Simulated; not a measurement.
# 1 ML Cr on W(001), 2 substrate layers: which magnetic order is lowest, part 2 of 2

Aim: find out whether 1 ML Cr on W(001), 2 substrate layers carries moments, and which collinear order costs least.

Plane-wave spin-polarised DFT; first run at LDA; each input names its own settings.

So far, largest site moment (μB): step 4 (run 1 (ferro +)) 2.03.

### Step 5. Run 2 (antiferro q=(1/2,1/2,0) +−)

Level of this step: LDA; plane-wave spin-polarised DFT, collinear, PAW, self-consistent single point; PAW set soft_1.

Wavevectors q are in fractions of the reciprocal vectors of the first cell as typed.

Now an order with opposed moments, at the same cutoff and smearing.

The cell is doubled to 6 atoms to hold this order.

File input.yaml:

```yaml
crystal:
  lattice:
    - [6.32938, 0.0, 0.0]
    - [3.16469, 3.16469, 0.0]
    - [0.0, 0.0, 17.002461]
  atoms:
    - { symbol: W, position: [0.0, 0.0, 0.42322154] }
    - { symbol: W, position: [0.5, 0.0, 0.42322154] }
    - { symbol: W, position: [0.0, 0.5, 0.50396203] }
    - { symbol: W, position: [0.5, 0.5, 0.50396203] }
    - { symbol: Cr, position: [0.0, 0.0, 0.57758742], spin: 2.5 }
    - { symbol: Cr, position: [0.5, 0.0, 0.57758742], spin: -2.5 }
magnetization:
  spin_polarized: true
kpoints:
  mp_grid: { grid: [7, 14, 1] }
hamiltonian:
  xc: lda
  pseudopotentials: { kind: paw, paw: { folder: soft_1 }, xc_functional: pbe }
scf:
  occupations: { method: fermi_dirac, width: 0.05 }
  lower_state_search: "off"
checkpoint:
  write: ground.run
  compress: false
  write_wavefunctions: false
  write_every: 100000
output:
  write_density: true
  write_potential: true
  elf: true
  volumetric_format: npy
```

The run is started by

```console
$ dft run input.yaml --threads 4 --pin off --max-ram 8192MiB --backend cpu --events-out ev --progress --plain --runs-dir out
```

Numbers of over 12 decimals in the logs are rounded to 6 here.

What it wrote:

```text
[...]
Crystal: 6 atoms, lattice volume = 340.568 Å³
Basis set: ecut = 420 eV, 6705 PW (Γ)
Bands: 54, of which v1, the nominal top of the filled ones, is band 42 counted from 1 (41 counted from 0)
Symmetry: 8 space group operations
[...]
k-points: 20 of 98
[...]
Starting moments: Σ|m| = 5 μB on 2 of 6 sites
Starting magnetic order: antiferromagnet; a translation exchanges its spin sublattices: spin-degenerate at every k-point
[...]
the translation (0.5, 0, 0) carries every atom to within crystal.symmetry.tolerance of an atom of its element with the starting moment reversed, but both spin channels are solved: the dense FFT box has an odd point count along it
SCF iter   1: F=—  HF=-47170.786133 eV  |F-HF|=—  |Δ(HF+E_count)|=         —  Δρ=8.57e-2 (↑8.57e-2 ↓8.57e-2)  dr2=1.65e2  dr2_m=7.03e0  M=0.000 μB ∫|m|=1.979 μB  β_m=0.30  ethr=3.10e-3  ⟨swp⟩=9.9  Hψ=10866  notcnv=0  defer=2
[...]
SCF iter  27: F=-47158.071289 eV  HF=-47158.071289 eV  |F-HF|=1.16e-10  |Δ(HF+E_count)|=  1.46e-11  Δρ=9.94e-8 (↑6.97e-8 ↓9.94e-8)  dr2=1.18e-10  dr2_m=9.45e-12  M=-0.000 μB ∫|m|=4.644 μB  ethr=1.00e-12  ⟨swp⟩=1.4  Hψ=4666  notcnv=0
SCF 1 converged in 27 iterations: F = -47158.071289 eV  dr2 = 1.18e-10
[...]
WARN: The output density's exchange-correlation potential varies sharply where the density is thin. Do not read a vacuum level from v_tot or v_xc, or from such a field of the output density. On a cell that repeats whose density bears no net charge and no dipole along the vacuum's axis use v_es (v_loc + v_h of the components); under efield.dipole_correction with no amplitude use v_es + v_field, which holds any externa [...]
SCF converged after 27 iterations
[...]
Magnetization: -0.0000 μB (42.0000 up, 42.0000 down)
Absolute magnetization: 4.6551 μB (∫|ρ↑−ρ↓|, with the PAW one-centre terms)
[...]
Per-site moments (μB) at R_I (Å): [(0.084620, 1.082647), (-0.084619, 1.082647), (2.8791719504298146e-7, 1.057696), (2.879171948532235e-7, 1.057696), (1.847852, 1.057696), (-1.847858, 1.057696)]
Free energy (F): -47158.071289 eV
[...]
Internal energy: -47157.993761 eV  (E = F + TS)
E sigma→0 (E₀):  -47158.032525 eV
Entropy (-TS):   -0.077528 eV (-12.921 meV/atom)
Fermi energy:    2.303545 eV
[...]
--- Band table (eV; the first three rows and the last of 40) ---
  k-point 0 ↑: bands = [... 38 lower, 1.8550, 1.8550, 1.9019, 1.9019, 2.1321, 3.0874, 3.0938, 3.0938, ... 8 higher]
  k-point 1 ↑: bands = [... 38 lower, 1.7673, 1.9829, 2.0132, 2.0574, 2.2428, 2.8717, 2.9178, 3.0721, ... 8 higher]
  k-point 2 ↑: bands = [... 38 lower, 1.5124, 1.9740, 2.1490, 2.1782, 2.5249, 2.6773, 2.7214, 2.9845, ... 8 higher]
  k-point 19 ↓: bands = [... 38 lower, 1.2955, 1.6622, 1.7094, 2.2178, 2.3439, 2.3663, 2.4499, 2.5650, ... 8 higher]
```

Elapsed: 59 s, on 4 threads of Arm Neoverse V1, shared host; peak memory 1.2 GiB; 3.8 min of CPU time.

Site moment by atom:

```csv
atom,site moment (μB)
W1,0.08
W2,-0.08
W3,0.00
W4,0.00
Cr5,1.85
Cr6,-1.85
```

The run ends antiferromagnetic, with moments up to 1.85 μB, 39.4 meV an atom above the first run in free energy.

### Step 6. Order 3, typed as antiferro q=(0,1/2,0) +−

A self-consistent run from these starting moments shows which magnetic state they lead to.

The cell is doubled to 6 atoms to hold this order.

This run holds the same structure in another cell (a 6.329 → 3.165 Å, b 4.476 → 6.329 Å, γ 45.0 → 90.0°).

input.yaml, the sections that differ from step 5:

```yaml
crystal:
  lattice:
    - [3.16469, 0.0, 0.0]
    - [0.0, 6.32938, 0.0]
    - [0.0, 0.0, 17.002461]
  atoms:
    - { symbol: W, position: [0.0, 0.0, 0.42322154] }
    - { symbol: W, position: [0.0, 0.5, 0.42322154] }
    - { symbol: W, position: [0.5, 0.25, 0.50396203] }
    - { symbol: W, position: [0.5, 0.75, 0.50396203] }
    - { symbol: Cr, position: [0.0, 0.0, 0.57758742], spin: 2.5 }
    - { symbol: Cr, position: [0.0, 0.5, 0.57758742], spin: -2.5 }
kpoints:
  mp_grid: { grid: [14, 7, 1] }
# magnetization, hamiltonian, scf, checkpoint: as in step 5
# output: removed
```

What it wrote:

```text
[...]
Crystal: 6 atoms, lattice volume = 340.568 Å³
Basis set: ecut = 420 eV, 6651 PW (Γ)
Bands: 54, of which v1, the nominal top of the filled ones, is band 42 counted from 1 (41 counted from 0)
Symmetry: 4 space group operations
[...]
k-points: 32 of 98
[...]
Starting moments: Σ|m| = 5 μB on 2 of 6 sites
[...]
Per-site moments (μB) at R_I (Å): [(-0.033127, 1.082647), (0.033147, 1.082647), (-1.6428292984579672e-6, 1.057696), (-1.6428292987503271e-6, 1.057696), (1.950184, 1.057696), (-1.950107, 1.057696)]
Free energy (F): -47158.099519 eV
[...]
Internal energy: -47157.988747 eV  (E = F + TS)
E sigma→0 (E₀):  -47158.044133 eV
Entropy (-TS):   -0.110772 eV (-18.462 meV/atom)
Fermi energy:    2.308127 eV
[...]
[key lines of the parts left out:]
SCF converged after 31 iterations
Magnetization: 0.0001 μB (42.0001 up, 41.9999 down)
```

Run time: 90 s. Hardware: 4 threads; peak memory 1.2 GiB; 5.8 min of CPU time.

Site moment by atom:

```csv
atom,site moment (μB)
W1,-0.03
W2,0.03
W3,0.00
W4,0.00
Cr5,1.95
Cr6,-1.95
```

The run ends antiferromagnetic, with moments up to 1.95 μB, 34.7 meV an atom above the first run in free energy.

### Step 7. Ranking

Lowest of the starts tried; no proof of the ground state. Ranking, by row:

```csv
typed order,final state,order kept,energy over the lowest (meV an atom),energy (meV a magnetic atom),largest moment (μB),net moment (μB a cell),atoms
ferro +,ferromagnetic,yes,0,0,2.03,2.407,3
"antiferro q=(0,1/2,0) +-",antiferromagnetic,yes,34.73,104.2,1.95,0,6
"antiferro q=(1/2,1/2,0) +-",antiferromagnetic,yes,39.44,118.3,1.848,0,6
```

### Step 8. Do the couplings give these energies?

Couplings from a run on the lowest state (constrained moments), for some of the shells:

```csv
pair,distance (Å),mean J (meV),range within the shell (meV)
Cr–Cr,3.16,12.4,0
Cr–Cr,4.48,3.41,0
```

With E = −Σ J e·e over ordered pairs, summed pair by pair out to 6.33 Å, the orders cost (meV a magnetic atom):

```csv
typed order,self-consistent,from the couplings
ferro +,0.0,0.0
"antiferro q=(0,1/2,0) +-",104.2,76.8
"antiferro q=(1/2,1/2,0) +-",118.3,99.0
```

### Step 9. Results

```
lowest state found                : ferromagnetic (typed ferro +)
largest site moment in that state : 2.03 μB
net moment a cell in that state   : 2.41 μB
next state                        : antiferromagnetic, 104 meV a magnetic atom higher
```

In words: Of the runs that finished, the ferromagnetic state from the start «ferro +» lies lowest, with moments up to 2.03 μB, 104 meV a magnetic atom below the next, an antiferromagnetic state. The couplings rank the orders as the self-consistent runs do; the largest miss is 27.4 meV, on an order at 104 meV.

What this leaves open: Only free energies at a smearing of 0.05 eV are compared; with states at the Fermi level the differences shift at zero width. Only the starts of this study were tried, which is no proof of the ground state: further patterns and wavevectors are not in the ranking. The program's own search for lower states was off in the run that this rests on.

[Logs and program files are shortened in this print: banners, set-up blocks, solver, clock and traceback lines can be left out without a mark of their own.]

[Logs are printed without paths, hosts, clocks, repeated set-up lines and the standing remarks that a program may print on its own settings, such as how far it seeks lower states.]

[Hosts, paths, dates, database ids (printed as entryN), source tags and the programs' standing remarks are cut or masked in the printed files.]

[Where a cell is said to come from a database of computed structures, the database is the Materials Project.]
